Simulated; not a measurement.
# W (Im-3m, 1 atom in the cell): converging a phonon calculation

How do the frequencies of W (Im-3m, 1 atom in the cell) move with q mesh, k mesh and cutoff?

Program: an electronic-structure code. Level of theory: DFT PBEsol, scalar-relativistic, plane waves, PAW. Results are calculated unless marked as measured.

## (1) The structure

Symmetry: Im-3m, No. 229, cubic system. The conventional cell has a = 3.154 Å, b = 3.154 Å, c = 3.154 Å, α = 90.00°, β = 90.00°, γ = 90.00°. Nearest to W lie 8 W at 2.73 Å.

## (2) Relaxing to small forces for the phonons

Phonons need a cell at rest on their own settings, so the relaxation is repeated with tight tolerances on forces and stress, using the mesh and the filling of the phonon run that follows.

File input.yaml:

```yaml
crystal:
  lattice:
    - [-1.5771737541, 1.5771737541, 1.5771737541]
    - [1.5771737541, -1.5771737541, 1.5771737541]
    - [1.5771737541, 1.5771737541, -1.5771737541]
  atoms:
    - { symbol: W, position: [0.0, 0.0, 0.0] }
kpoints:
  mp_grid: { grid: [20, 20, 20] }
hamiltonian:
  xc: pbesol
scf:
  occupations: { method: methfessel_paxton, width: 0.2 }
output:
  forces: true
  stress: true
  eigenvalues: true
relax:
  adjacent_minimum: "off"
  f_tol: 0.001
  max_steps: 60
  cell: { stress_tol: 0.01 }
```

Command:

```
dft run input.yaml --threads 4 --pin off --max-ram 7168MiB --backend cpu --events-out ev --progress --plain --runs-dir out
```

Numbers of over 12 decimals in the logs are rounded to 6 here.

The program printed:

```text
Engine: dft, aarch64-unknown-linux-gnu
Pseudopotentials: kind: paw
Pseudopotential: W, paw, valence charge 14, recommended cutoff 420 eV (normal), W.paw
Functional definition: PBEsol
  exchange = pbesol_x
  correlation = pbesol_c
Crystal: 1 atoms, lattice volume = 15.693 Å³
[...]
--- Relaxed structure (3 steps of the walk, 2 accepted, 1 SCFs on fresh bases) ---
  F+E_penalty+E_count = -10256.56961873 eV   max|allowed force component| = 0.000e0 eV/Å   (the final SCF, on the basis selected at the relaxed cell)
  cell:  # Å, volume = 15.6904 Å³
    - [-1.577097, 1.577097, 1.577097]
    - [1.577097, -1.577097, 1.577097]
    - [1.577097, 1.577097, -1.577097]
  atoms:
    - { symbol: W, position: [0.0, 0.0, 0.0] }
[key lines of the parts left out:]
SCF converged after 4 iterations
Free energy (F): -10256.569619 eV
Fermi energy:    22.764703 eV
P = ⅓ Tr σ = 0.0011 GPa (0.011 kbar)
```

It took 3.4 s on 4 threads of Arm Neoverse V1, shared host; peak memory 0.33 GiB.

Little changed from the start: no atom moved by 0.005 Å and no cell edge by 0.1 %.

Numbers from this step:

```yaml
pressure: 0.001057 GPa
volume_per_atom: 15.69 Å³
gap_on_the_k_mesh: 0 eV
```

The forces vanish by symmetry and the pressure is 0.001 GPa, within the tolerances set. The cell now holds 15.69 Å³/atom.

## (3) Response at finite wavevector

Stability and thermal properties need the whole zone. Linear response on a 4×4×4 q mesh gives force constants as far as a supercell of that size would.

File input.yaml:

```yaml
crystal:
  lattice:
    - [-1.5770965783, 1.5770965783, 1.5770965783]
    - [1.5770965783, -1.5770965783, 1.5770965783]
    - [1.5770965783, 1.5770965783, -1.5770965783]
  atoms:
    - { symbol: W, position: [0.0, 0.0, 0.0] }
kpoints:
  mp_grid: { grid: [20, 20, 20] }
hamiltonian:
  xc: pbesol
scf:
  occupations: { method: methfessel_paxton, width: 0.2 }
output:
  eigenvalues: true
phonons:
  method: dfpt
  qmesh: [4, 4, 4]
  temperatures: { t_max: 1000, t_step: 50 }
  qpath:
    path:
      - [[0.0, 0.0, 0.0], [0.5, -0.5, 0.5], [0.0, 0.0, 0.5], [0.0, 0.0, 0.0], [0.25, 0.25, 0.25], [0.5, -0.5, 0.5]]
      - [[0.25, 0.25, 0.25], [0.0, 0.0, 0.5]]
    npoints: 10
```

The program printed:

```text
[...]
Crystal: 1 atoms, lattice volume = 15.690 Å³
Basis set: ecut = 420 eV, 321 PW (Γ), exchange–correlation on 40×40×40 points (8 copies of the dense FFT grid, shifted against one another)
Bands: 11, of which v1, the nominal top of the filled ones, is band 7 counted from 1 (6 counted from 0)
Symmetry: 48 space group operations
k-points: 256 of 8000
[...]
SCF iter   1: F=—  HF=-10256.569880 eV  |F-HF|=—  |Δ(HF+E_count)|=         —  Δρ=2.13e-3  dr2=1.82e-4  ethr=1.77e-3  ⟨swp⟩=5.0  Hψ=14928  notcnv=0
[...]
SCF iter   8: F=-10256.569619 eV  HF=-10256.569619 eV  |F-HF|=1.82e-12  |Δ(HF+E_count)|=  1.27e-10  S|Δr|=    0.00e0  Δρ=9.31e-8  dr2=1.18e-12  ethr=1.00e-12  ⟨swp⟩=4.5  Hψ=12902  notcnv=0
SCF 1 converged in 8 iterations: F = -10256.569619 eV  dr2 = 1.18e-12
[...]
NSCF: frozen V_eff on 256 k-points
WARN: eigensolver did not converge in 2 slots of this pass, the one above among them; of largest residual over every band (k=165): 1 band(s) unlocked (lowest unlocked band 10, counted from 0; max residual 2.48e-5 eV among the unlocked bands, 2.48e-5 eV over every band); of lowest unlocked band (k=118): band 10
[...]
DFPT response loops at q = (0, 0, 0) (fractional): preconditioner auto → Kerker (q_TF=auto, 2.677 Å⁻¹) (partly filled bands, converged f_vac=0.000); β = 1.00, the filter's whole step (`scf.mixing.beta` (0.50) is not read by the response loops under this deck's `scf.mixing.preconditioner`; to damp them name `kerker` or `kerker_dos`, under which they read `scf.mixing.beta`, and type it under 1.00, their step now; both keys bind the ground state too); Broyden in place of MSR1
[...]
SCF converged after 8 iterations
[...]
Free energy (F): -10256.569619 eV
[...]
Internal energy: -10256.571178 eV  (E = F + TS)
E sigma→0 (E₀):  -10256.570008 eV
Entropy (-TS):   0.001559 eV (1.559 meV/atom)
Fermi energy:    22.764702 eV
[...]
--- Band table (eV; the first three rows and the last of 256) ---
  k-point 0: bands = [... 3 lower, -14.9392, 13.0130, 21.4456, 21.4456, 21.4456, 24.9565, 24.9565, 37.2578]
  k-point 1: bands = [... 3 lower, -14.9393, 13.1365, 21.3703, 21.4300, 21.5650, 24.8329, 24.9576, 37.3640]
  k-point 2: bands = [... 3 lower, -14.9399, 13.4958, 21.1590, 21.3642, 21.9199, 24.5505, 24.9656, 37.6428]
  k-point 255: bands = [... 3 lower, -15.8761, 16.7733, 16.7733, 27.9487, 27.9487, 27.9487, 31.0422, 31.0422]
--- Phonons (Γ-DFPT): 1 representative perturbation + reference (Σ response iterations 3) ---
  ASR residual: 8.554e-5 → 0.000e0 eV/Å²; symmetrization residual: 7.579e-14 eV/Å²
  ASR residual per site (eV/Å²): 8.55e-5
  Γ frequencies (cm⁻¹): 0.00 0.00 0.00
--- Phonons (arbitrary-q DFPT): 8 irreducible q on the 4×4×4 mesh ---
  q = [0.0000, 0.0000, 0.0000] (star 1, of the zone-centre solve; hermiticity 2.44e-10, symmetrization 8.86e-10): 0.00 0.00 0.00
  q = [0.0000, 0.0000, 0.2500] (star 12, 2 solved perturbations in 6410 linear systems a pass and spin channel, the states on 4200 of 8000 k-point pairs; hermiticity 1.14e-15, symmetrization 5.45e-14): 100.75 101.89 164.89
[...]
q = [0.2500, 0.2500, 0.2500] (star 2, 1 solved perturbation on 1116 of 8000 k-point pairs; hermiticity 2.14e-14, symmetrization 6.59e-14): 182.49 182.49 182.49
[...]
sum rule: each row above includes the acoustic sum rule's correction from the zone centre's row sums; it moved no ω² by more than (0.36 cm⁻¹)²
  mesh force constants: q→R imaginary residual 0.00e0; ASR residual 8.554e-5 → 0.000e0 eV/Å²; symmetrization residual 7.105e-15 eV/Å²
  interpolated dispersion: 62 rows × 3 modes
  density of states and harmonic sums: on the 28×28×28 q-mesh, interpolated from the force constants of a 4×4×4 supercell (no non-analytic term)
  largest difference from the sums on the solved wave vectors: F 1.13e-2 eV, S 1.53e-5 and C_V 4.03e-6 eV/K
  zero-point energy: 0.030178 eV/cell   skipped modes (ω ≤ 0): 3   left out of the sums: 4.56e-5 of the cell's modes: C_V's classical limit lies that fraction below 3 k_B per atom; for a crystal, a wire or a layer, F and S can be off by more, and a phonons.interpolated_qmesh denser along its periods is the remedy for the sampling
```

Elapsed: 2.2 min, on 4 threads; peak memory 3.3 GiB.

Reading the cycles: dr2 is the Hartree energy of the density residual (eV), the measure of convergence; HF is the Harris–Foulkes estimate of the energy, which meets the free energy F at convergence.

This step gave:

```yaml
sum_rule_residual_before_enforcement: 8.55e-5 eV/Å²
lowest_frequency_on_the_path: 0 cm⁻¹
highest_frequency_on_the_path_or_at_a_solved_wavevector: 225.2 cm⁻¹
mean_frequency: 162.3 cm⁻¹
debye_temperature_second_moment: 309 K
logarithmic_mean_frequency: 157.3 cm⁻¹
lowest_mode_on_the_q_mesh_acoustic_modes_at_gamma_apart: 100.8 cm⁻¹
zero_point_energy_per_atom: 30.18 meV
heat_capacity_at_300_k: 23.67 J/(mol atoms K)
vibrational_entropy_at_300_k: 32.62 J/(mol atoms K)
```

Frequencies (cm⁻¹) solved at each irreducible wavevector; negative means imaginary. Frequencies by wavevector, by row:

| q in reciprocal lattice units | star | mode 1 | mode 2 | mode 3 |
| --- | --- | --- | --- | --- |
| 0 0 0 | 1 | 0 | 0 | 0 |
| 0 0 0.25 | 12 | 100.8 | 101.9 | 164.9 |
| 0 0 -0.5 | 6 | 139.7 | 148.8 | 225.2 |
| 0 0.25 0.25 | 24 | 150.3 | 169.2 | 200.8 |
| 0.25 0.25 0.25 | 2 | 182.5 | 182.5 | 182.5 |
| 0.25 0.25 -0.25 | 6 | 137.5 | 137.5 | 200 |
| 0.25 -0.5 -0.5 | 12 | 158.2 | 179 | 208.5 |
| -0.5 -0.5 -0.5 | 1 | 190 | 190 | 190 |

Interpolated from a 4×4×4 q mesh. The phonon branches at the labelled points (cm⁻¹):

| point | branch 1 | branch 2 | branch 3 |
| --- | --- | --- | --- |
| Γ | 0 | 0 | 0 |
| halfway | 138 | 138 | 200 |
| H | 190 | 190 | 190 |
| halfway | 158 | 179 | 208 |
| N | 140 | 149 | 225 |
| halfway | 101 | 102 | 165 |
| Γ | 0 | 0 | 0 |
| halfway | 131 | 131 | 173 |
| P | 182 | 182 | 182 |
| halfway | 163 | 193 | 193 |
| H | 190 | 190 | 190 |
| jump to P | 182 | 182 | 182 |
| halfway | 164 | 167 | 206 |
| N | 140 | 149 | 225 |

The phonon branches as a text plot (rows in cm⁻¹):

```
    221 |                  *****                               **
    211 |       **       **                                   *
    202 |     **  *    **       *                            *
    192 |          ****                      ***  ********* *
    183 |          *  ****                  *  ***      *  *
    174 |    *    *    *  *                *  *  *    **    **
    164 |        *      *        *           *    ****       **
    155 |       *        ****             * *                 **
    145 |   *              * **                                **
    136 |     **            ****  *
    127 |                       *        * *
    117 |    *
    108 |                          *      *
     99 |  *                     *
     89 |   *                     *     *
     80 |                         *      *
     70 |                           *
     61 |  *                       *
     52 | *                             *
     42 |                           *  *
     33 | *                          *
     23 |                            * *
     14 |
      5 |*                            *
         Γ           H       N        Γ         P        H|P    N
```

Symmetry leaves 8 wavevectors to solve. The lowest mode among them, the acoustic zeros apart, lies at q = (0, 0, 0.25) and is real, 101 cm⁻¹.

## (4) Another q mesh, q mesh 2×2×2

The q mesh is changed to 2×2×2, to see how far the force constants must reach.

Edit input.yaml of step 3 so:

```diff
@@ -17,3 +17,3 @@
   method: dfpt
-  qmesh: [4, 4, 4]
+  qmesh: [2, 2, 2]
   temperatures: { t_max: 1000, t_step: 50 }
```

The program printed:

```text
[...]
Crystal: 1 atoms, lattice volume = 15.690 Å³
Basis set: ecut = 420 eV, 321 PW (Γ), exchange–correlation on 40×40×40 points (8 copies of the dense FFT grid, shifted against one another)
Bands: 11, of which v1, the nominal top of the filled ones, is band 7 counted from 1 (6 counted from 0)
Symmetry: 48 space group operations
k-points: 256 of 8000
[...]
SCF iter   1: F=—  HF=-10256.569880 eV  |F-HF|=—  |Δ(HF+E_count)|=         —  Δρ=2.13e-3  dr2=1.82e-4  ethr=1.77e-3  ⟨swp⟩=5.0  Hψ=14928  notcnv=0
[...]
SCF iter   8: F=-10256.569619 eV  HF=-10256.569619 eV  |F-HF|=1.82e-12  |Δ(HF+E_count)|=  1.27e-10  S|Δr|=    0.00e0  Δρ=9.31e-8  dr2=1.18e-12  ethr=1.00e-12  ⟨swp⟩=4.5  Hψ=12902  notcnv=0
SCF 1 converged in 8 iterations: F = -10256.569619 eV  dr2 = 1.18e-12
[...]
SCF converged after 8 iterations
[...]
Free energy (F): -10256.569619 eV
[...]
Internal energy: -10256.571178 eV  (E = F + TS)
E sigma→0 (E₀):  -10256.570008 eV
Entropy (-TS):   0.001559 eV (1.559 meV/atom)
Fermi energy:    22.764702 eV
[...]
--- Band table (eV; the first three rows and the last of 256) ---
  k-point 0: bands = [... 3 lower, -14.9392, 13.0130, 21.4456, 21.4456, 21.4456, 24.9565, 24.9565, 37.2578]
  k-point 1: bands = [... 3 lower, -14.9393, 13.1365, 21.3703, 21.4300, 21.5650, 24.8329, 24.9576, 37.3640]
  k-point 2: bands = [... 3 lower, -14.9399, 13.4958, 21.1590, 21.3642, 21.9199, 24.5505, 24.9656, 37.6428]
  k-point 255: bands = [... 3 lower, -15.8761, 16.7733, 16.7733, 27.9487, 27.9487, 27.9487, 31.0422, 31.0422]
[...]
ASR residual: 8.554e-5 → 0.000e0 eV/Å²; symmetrization residual: 7.579e-14 eV/Å²
  ASR residual per site (eV/Å²): 8.55e-5
  Γ frequencies (cm⁻¹): 0.00 0.00 0.00
--- Phonons (arbitrary-q DFPT): 3 irreducible q on the 2×2×2 mesh ---
[...]
interpolated dispersion: 62 rows × 3 modes
[...]
```

It took 20 s on 4 threads; peak memory 1.1 GiB.

Numbers from this step:

```
mean frequency                                        : 162 cm⁻¹
lowest mode on the q mesh (acoustic modes at Γ apart) : 139.7 cm⁻¹
```

Frequencies (cm⁻¹) solved at each irreducible wavevector; negative means imaginary. Frequencies by wavevector, by row:

| q in reciprocal lattice units | star | mode 1 | mode 2 | mode 3 |
| --- | --- | --- | --- | --- |
| 0 0 0 | 1 | 0 | 0 | 0 |
| 0 0 -0.5 | 6 | 139.7 | 148.8 | 225.2 |
| -0.5 -0.5 -0.5 | 1 | 190 | 190 | 190 |

Interpolated from a 2×2×2 q mesh, rough between the solved points. Phonon branches along the path, in cm⁻¹:

| point | branch 1 | branch 2 | branch 3 |
| --- | --- | --- | --- |
| Γ | 0 | 0 | 0 |
| halfway | 137 | 137 | 189 |
| H | 190 | 190 | 190 |
| halfway | 167 | 171 | 208 |
| N | 140 | 149 | 225 |
| halfway | 99 | 105 | 159 |
| Γ | 0 | 0 | 0 |
| halfway | 127 | 127 | 177 |
| P | 193 | 193 | 193 |
| halfway | 155 | 198 | 198 |
| H | 190 | 190 | 190 |
| jump to P | 193 | 193 | 193 |
| halfway | 163 | 168 | 217 |
| N | 140 | 149 | 225 |

The phonon branches as a text plot (rows in cm⁻¹):

```
    221 |                  ****                               ***
    211 |                **    *              *             **
    202 |       **     **       *            * * *****     *
    192 |     **  *****                     *   *     ******
    183 |         *   **                       * *      *  **
    174 |        *      **                 *  *        *    **
    164 |    *           **                  *    *   *      **
    155 |       *         **     *        *        ***        **
    145 |                  *****            *                  **
    136 |   * **             **** *
    127 |                       *          *
    117 |    *                           *
    108 |                        *        *
     99 |  *                     * *
     89 |   *                     *
     80 |                         *     **
     70 |                          **
     61 |  *                       *
     52 | *                             *
     42 |                           *  *
     33 | *                          *
     23 |                            * *
     14 |
      5 |*                            *
         Γ           H       N        Γ         P        H|P    N
```

The mean frequency is 162.0 cm⁻¹, -0.3 cm⁻¹ against the base run.

The highest branch reaches 225 cm⁻¹ on this path, at N. No branch goes imaginary on this path.

## (5) Another q mesh, k-mesh 21×21×21, q mesh 3×3×3

The q mesh is changed to 3×3×3, to see how far the force constants must reach; the k mesh is 21×21×21, against 20×20×20 in the base run, so that the q mesh divides it.

Edit input.yaml of step 4 so:

```diff
@@ -8,3 +8,3 @@
 kpoints:
-  mp_grid: { grid: [20, 20, 20] }
+  mp_grid: { grid: [21, 21, 21] }
 hamiltonian:
@@ -17,3 +17,3 @@
   method: dfpt
-  qmesh: [2, 2, 2]
+  qmesh: [3, 3, 3]
   temperatures: { t_max: 1000, t_step: 50 }
```

The program printed:

```text
[...]
Crystal: 1 atoms, lattice volume = 15.690 Å³
Basis set: ecut = 420 eV, 321 PW (Γ), exchange–correlation on 40×40×40 points (8 copies of the dense FFT grid, shifted against one another)
Bands: 11, of which v1, the nominal top of the filled ones, is band 7 counted from 1 (6 counted from 0)
Symmetry: 48 space group operations
k-points: 286 of 9261
[...]
k-point 285: bands = [... 3 lower, -15.8661, 16.8031, 16.8202, 27.6617, 27.6617, 27.8952, 30.8444, 31.3939]
[...]
ASR residual: 3.630e-5 → 0.000e0 eV/Å²; symmetrization residual: 2.653e-13 eV/Å²
  ASR residual per site (eV/Å²): 3.63e-5
  Γ frequencies (cm⁻¹): 0.00 0.00 0.00
--- Phonons (arbitrary-q DFPT): 4 irreducible q on the 3×3×3 mesh ---
[...]
interpolated dispersion: 62 rows × 3 modes
[...]
[key lines of the parts left out:]
SCF converged after 8 iterations
Free energy (F): -10256.562811 eV
Fermi energy:    22.786624 eV
```

It took 68 s on 4 threads; peak memory 2.1 GiB; 4.2 min of CPU time.

Frequencies (cm⁻¹) solved at each irreducible wavevector; negative means imaginary. Frequencies by wavevector, by row:

| q in reciprocal lattice units | star | mode 1 | mode 2 | mode 3 |
| --- | --- | --- | --- | --- |
| 0 0 0 | 1 | 0 | 0 | 0 |
| 0 0 0.3333 | 12 | 123.2 | 126.9 | 192 |
| 0 0.3333 0.3333 | 8 | 162.6 | 192.1 | 192.1 |
| 0.3333 0.3333 -0.3333 | 6 | 151.1 | 151.1 | 201.4 |

The mean frequency is 158.3 cm⁻¹, -4.0 cm⁻¹ against the base run, whose k mesh differs too.

## (6) Another q mesh, k-mesh 24×24×24, q mesh 6×6×6

The q mesh is changed to 6×6×6, to see how far the force constants must reach; the k mesh is 24×24×24, against 20×20×20 in the base run, so that the q mesh divides it.

Edit input.yaml of step 5 so:

```diff
@@ -8,3 +8,3 @@
 kpoints:
-  mp_grid: { grid: [21, 21, 21] }
+  mp_grid: { grid: [24, 24, 24] }
 hamiltonian:
@@ -17,3 +17,3 @@
   method: dfpt
-  qmesh: [3, 3, 3]
+  qmesh: [6, 6, 6]
   temperatures: { t_max: 1000, t_step: 50 }
```

The program printed:

```text
[...]
Crystal: 1 atoms, lattice volume = 15.690 Å³
Basis set: ecut = 420 eV, 321 PW (Γ), exchange–correlation on 40×40×40 points (8 copies of the dense FFT grid, shifted against one another)
Bands: 11, of which v1, the nominal top of the filled ones, is band 7 counted from 1 (6 counted from 0)
Symmetry: 48 space group operations
k-points: 413 of 13824
[...]
ASR residual: 1.883e-5 → 0.000e0 eV/Å²; symmetrization residual: 4.672e-13 eV/Å²
  ASR residual per site (eV/Å²): 1.88e-5
  Γ frequencies (cm⁻¹): 0.00 0.00 0.00
--- Phonons (arbitrary-q DFPT): 16 irreducible q on the 6×6×6 mesh ---
[...]
q = [0.0000, 0.1667, 0.3333] (star 48, 3 solved perturbations on 13824 of 13824 k-point pairs: no pair is spared here; hermiticity 4.17e-6, symmetrization 1.95e-17): 149.85 161.03 206.66
[...]
interpolated dispersion: 62 rows × 3 modes
[...]
[key lines of the parts left out:]
SCF converged after 8 iterations
Free energy (F): -10256.567187 eV
Fermi energy:    22.768547 eV
```

Run time: 15 min. Hardware: 4 threads; peak memory 4 GiB.

The mean frequency is 161.9 cm⁻¹, -0.4 cm⁻¹ against the base run, whose k mesh differs too.

## (7) Side by side

Times are for 4 threads of Arm Neoverse V1, shared host. The runs compared:

| no. | q mesh | k-mesh | mean frequency (cm⁻¹) | lowest frequency on the path (cm⁻¹) | time | memory (GiB) |
| --- | --- | --- | --- | --- | --- | --- |
| 1 | 2×2×2 | 20×20×20 | 162 | 0 | 20 s | 1.1 |
| 2 | 3×3×3 | 21×21×21 | 158.3 | 0 | 68 s | 2.1 |
| 3 | 6×6×6 | 24×24×24 | 161.9 | 0 | 15 min | 4.0 |

The runs together. Phonon density of states against wavenumber; read off at these points; values in 1/cm⁻¹/cell:

| wavenumber (cm⁻¹) | 2×2×2, 20×20×20 | 3×3×3, 21×21×21 | 6×6×6, 24×24×24 |
| --- | --- | --- | --- |
| 10.0 | 2.5e-5 | 3.5e-5 | 3.5e-5 |
| 20.0 | 1.6e-4 | 2.2e-4 | 1.9e-4 |
| 30.0 | 4.0e-4 | 5.1e-4 | 4.6e-4 |
| 40.0 | 7.2e-4 | 9.3e-4 | 8.4e-4 |
| 50.0 | 0.00118 | 0.00147 | 0.00133 |
| 60.0 | 0.00178 | 0.00217 | 0.00192 |
| 70.0 | 0.00253 | 0.00305 | 0.00264 |
| 80.0 | 0.00350 | 0.00414 | 0.00348 |
| 90.0 | 0.00476 | 0.0055 | 0.00451 |
| 100.0 | 0.00640 | 0.00723 | 0.00579 |
| 110.0 | 0.00864 | 0.00945 | 0.00751 |
| 120.0 | 0.0118 | 0.0125 | 0.0100 |
| 130.0 | 0.0170 | 0.0170 | 0.0143 |
| 140.0 | 0.0289 | 0.0251 | 0.0286 |
| 150.0 | 0.0471 | 0.0403 | 0.0449 |
| 153.0 | 0.0435 | 0.0497 | 0.0441 |
| 160.0 | 0.0312 | 0.0448 | 0.0411 |
| 170.0 | 0.0255 | 0.0278 | 0.0270 |
| 180.0 | 0.0221 | 0.0149 | 0.0228 |
| 190.0 | 0.0161 | 0.0161 | 0.0138 |
| 200.0 | 0.0239 | 0.0438 | 0.0370 |
| 203.0 | 0.0321 | 0.0591 | 0.0345 |
| 210.0 | 0.0396 | 0.0208 | 0.0408 |
| 220.0 | 0.0132 | - | 0.00507 |

The runs together, line C_V. Table of C_V by temperature; values in J/mol-atom/K:

| temperature (K) | 2×2×2, 20×20×20 | 3×3×3, 21×21×21 | 6×6×6, 24×24×24 |
| --- | --- | --- | --- |
| 0 | 0 | 0 | 0 |
| 50 | 5.98 | 6.28 | 5.94 |
| 100 | 16.1 | 16.4 | 16.1 |
| 150 | 20.4 | 20.5 | 20.4 |
| 200 | 22.2 | 22.3 | 22.2 |
| 250 | 23.1 | 23.2 | 23.1 |
| 300 | 23.7 | 23.7 | 23.7 |
| 350 | 24.0 | 24.0 | 24.0 |
| 400 | 24.2 | 24.2 | 24.2 |
| 450 | 24.4 | 24.4 | 24.4 |
| 500 | 24.5 | 24.5 | 24.5 |
| 550 | 24.6 | 24.6 | 24.6 |
| 600 | 24.6 | 24.6 | 24.6 |
| 650 | 24.7 | 24.7 | 24.7 |
| 700 | 24.7 | 24.7 | 24.7 |
| 750 | 24.7 | 24.7 | 24.7 |
| 800 | 24.8 | 24.8 | 24.8 |
| 850 | 24.8 | 24.8 | 24.8 |
| 900 | 24.8 | 24.8 | 24.8 |
| 950 | 24.8 | 24.8 | 24.8 |
| 1000 | 24.8 | 24.8 | 24.8 |

(Continued in part 2 of 3.)

[Logs are printed without paths, hosts, clocks, repeated set-up lines and the standing remarks that a program may print on its own settings, such as how far it seeks lower states.]

[Hosts, paths, dates, database ids (printed as entryN), source tags and the programs' standing remarks are cut or masked in the printed files.]
